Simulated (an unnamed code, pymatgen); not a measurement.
**SrNiSO: diffraction from a script**

Aim: the powder lines of SrNiSO, from the structure by a short script. The structure is made up (other elements in a known structure type) and was relaxed with DFT (PBE) in that symmetry; it need not be stable.

Library: pymatgen 2026.9.24; kinematic powder X-ray diffraction, neutral independent atoms without anomalous dispersion, Lorentz-polarisation factor of an unpolarised beam without monochromator. For the neutron runs: kinematic powder neutron diffraction, constant wavelength, bound coherent scattering lengths of natural elements, Lorentz factor 1/(sin² θ cos θ), nuclear scattering alone.

## Run 1: Mo Kα (mean) X-rays, λ = 0.71073 Å

File run.py:

```python
from pymatgen.analysis.diffraction.xrd import XRDCalculator
from pymatgen.core import Lattice, Structure

s = Structure.from_spacegroup(
    "Cmcm", Lattice.orthorhombic(4.22793, 18.02573, 3.93867),
    ["Sr", "Ni", "S", "O"],
    [[0.5, 0.14719, 0.25],
     [0.5, 0.44269, 0.25],
     [0.5, 0.32102, 0.25],
     [0, 0.04702, 0.25]], tol=1e-3)
print(s.composition.formula, "|", len(s), "sites | density %.3f g/cm^3" % s.density)
calc = XRDCalculator(wavelength="MoKa")
pat = calc.get_pattern(s, two_theta_range=(1, 25))
print("2theta      d       I   hkl x multiplicity")
for tt, d, i, hkls in zip(pat.x, pat.d_hkls, pat.y, pat.hkls):
    if i >= 1:
        print("%7.3f %7.4f %7.2f  " % (tt, d, i) + " ".join("(" + " ".join(map(str, h["hkl"])) + ")x%d" % h["multiplicity"] for h in hkls))
```

```console
$ python run.py
```

```text
Sr4 Ni4 S4 O4 | 16 sites | density 4.301 g/cm^3
2theta      d       I   hkl x multiplicity
  4.519  9.0129    7.57  (0 2 0)x2
  9.046  4.5064   24.13  (0 4 0)x2
  9.905  4.1162   14.99  (1 1 0)x4
 11.301  3.6091    3.75  (0 2 1)x4
 11.798  3.4577   47.51  (1 3 0)x4
 13.586  3.0043    6.34  (0 6 0)x2
 13.764  2.9656   15.45  (0 4 1)x4
 14.347  2.8458  100.00  (1 1 1)x8
 14.886  2.7432    1.39  (1 5 0)x4
 15.721  2.5985   26.47  (1 3 1)x8
 17.111  2.3887   27.99  (0 6 1)x4
 18.149  2.2532    4.00  (0 8 0)x2
 18.166  2.2511   13.78  (1 5 1)x8
 18.597  2.1993   38.93  (1 7 0)x4
 19.355  2.1140   32.18  (2 0 0)x2
 20.792  1.9693   26.07  (0 0 2)x2
 20.937  1.9558    4.64  (0 8 1)x4
 21.330  1.9202   12.78  (1 7 1)x8
 21.402  1.9139    5.49  (2 4 0)x4
 22.468  1.8241    1.46  (2 2 1)x8
 22.645  1.8100    3.79  (1 9 0)x4
 22.715  1.8045    4.66  (0 4 2)x4
 22.740  1.8026   11.58  (0 10 0)x2
 23.078  1.7765    2.26  (1 1 2)x8
 23.723  1.7289    2.70  (2 6 0)x4
 23.828  1.7214    7.90  (2 4 1)x8
 23.971  1.7112   14.57  (1 3 2)x8
 24.921  1.6470    2.35  (0 6 2)x4
 24.957  1.6447    3.33  (1 9 1)x8
```

Time and hardware: 1.6 s on 4 threads of Arm Neoverse V1, on a shared host, peak memory 0.16 GiB.

29 lines are printed; the strongest is 111 at 14.35° (d = 2.846 Å).

## Run 2: neutrons of λ = 2.52 Å

File sample.cif:

```cif
data_sample
_cell_length_a 4.22793
_cell_length_b 18.02573
_cell_length_c 3.93867
_cell_angle_alpha 90.0000
_cell_angle_beta 90.0000
_cell_angle_gamma 90.0000
_space_group_name_H-M_alt 'Cmcm'
_space_group_IT_number 63
loop_
_space_group_symop_operation_xyz
  'x,y,z'
  '-x,-y,-z'
  '-x,-y,z+1/2'
  'x,y,-z+1/2'
  'x,-y,-z'
  '-x,y,z'
  '-x,y,-z+1/2'
  'x,-y,z+1/2'
  'x+1/2,y+1/2,z'
  '-x+1/2,-y+1/2,-z'
  '-x+1/2,-y+1/2,z+1/2'
  'x+1/2,y+1/2,-z+1/2'
  'x+1/2,-y+1/2,-z'
  '-x+1/2,y+1/2,z'
  '-x+1/2,y+1/2,-z+1/2'
  'x+1/2,-y+1/2,z+1/2'
loop_
_atom_site_label
_atom_site_type_symbol
_atom_site_fract_x
_atom_site_fract_y
_atom_site_fract_z
_atom_site_occupancy
  Sr1 Sr 0.500000 0.14719 0.250000 1
  Ni1 Ni 0.500000 0.44269 0.250000 1
  S1 S 0.500000 0.32102 0.250000 1
  O1 O 0.000000 0.04702 0.250000 1
```

Contents of run.py:

```python
from pymatgen.analysis.diffraction.neutron import NDCalculator
from pymatgen.io.cif import CifParser

s = CifParser("sample.cif", occupancy_tolerance=1.01).parse_structures(primitive=False)[0]
print(s.composition.formula, "|", len(s), "sites | density %.3f g/cm^3" % s.density)
calc = NDCalculator(wavelength=2.52)
pat = calc.get_pattern(s, two_theta_range=(10, 110))
rows = sorted(zip(pat.y, pat.x, pat.d_hkls, pat.hkls), key=lambda r: -r[0])[:25]
print("the strongest lines\n     I   2theta       d  hkl")
for i, tt, d, hkls in rows:
    print("%6.1f %8.3f %7.4f  " % (i, tt, d) + " ".join("(" + " ".join(map(str, h["hkl"])) + ")x%d" % h["multiplicity"] for h in hkls))
```

```console
$ python run.py
```

```text
Sr4 Ni4 S4 O4 | 16 sites | density 4.301 g/cm^3
the strongest lines
     I   2theta       d  hkl
 100.0   16.073  9.0129  (0 2 0)x2
  82.5   35.649  4.1162  (1 1 0)x4
  60.6   42.742  3.4577  (1 3 0)x4
  60.2   69.907  2.1993  (1 7 0)x4
  58.5   73.173  2.1140  (2 0 0)x2
  57.6   52.561  2.8458  (1 1 1)x8
  53.1   79.555  1.9693  (0 0 2)x2
  41.5   90.350  1.7765  (1 1 2)x8
  40.8   94.835  1.7112  (1 3 2)x8
  31.7   88.694  1.8026  (0 10 0)x2
  29.5   88.233  1.8100  (1 9 0)x4
  23.7  109.629  1.5417  (2 8 0)x4
  20.2  105.485  1.5831  (2 6 1)x8
  20.1   58.012  2.5985  (1 3 1)x8
  17.6   68.001  2.2532  (0 8 0)x2
  16.4   63.671  2.3887  (0 6 1)x4
  13.1   75.499  2.0581  (2 2 0)x4
  12.2  100.479  1.6391  (0 10 1)x4
  11.9   81.825  1.9239  (0 2 2)x4
  10.1   50.285  2.9656  (0 4 1)x4
   9.0   94.103  1.7214  (2 4 1)x8
   7.8   82.018  1.9202  (1 7 1)x8
   7.7   68.075  2.2511  (1 5 1)x8
   6.7   80.217  1.9558  (0 8 1)x4
   3.0   32.473  4.5064  (0 4 0)x2
```

It took 1.7 s on 4 threads of Arm Neoverse V1 (shared host), peak memory 0.16 GiB.

25 lines are printed; the strongest is 020 at 16.07° (d = 9.013 Å).

**Reading.** The cell of run 1 is orthorhombic, Cmcm. All indices obey h+k=2n, so the lattice is C-centred (C). Further conditions: h0l: l=2n (conditions on zones mark glide planes, those on rows screw axes). Absences alone leave Cmc2_1, C2cm and Cmcm; intensities must choose among them.

[Logs are printed without paths, hosts, clocks, repeated set-up lines and the standing remarks that a program may print on its own settings, such as how far it seeks lower states.]

[A formula made up here can match a known compound.]
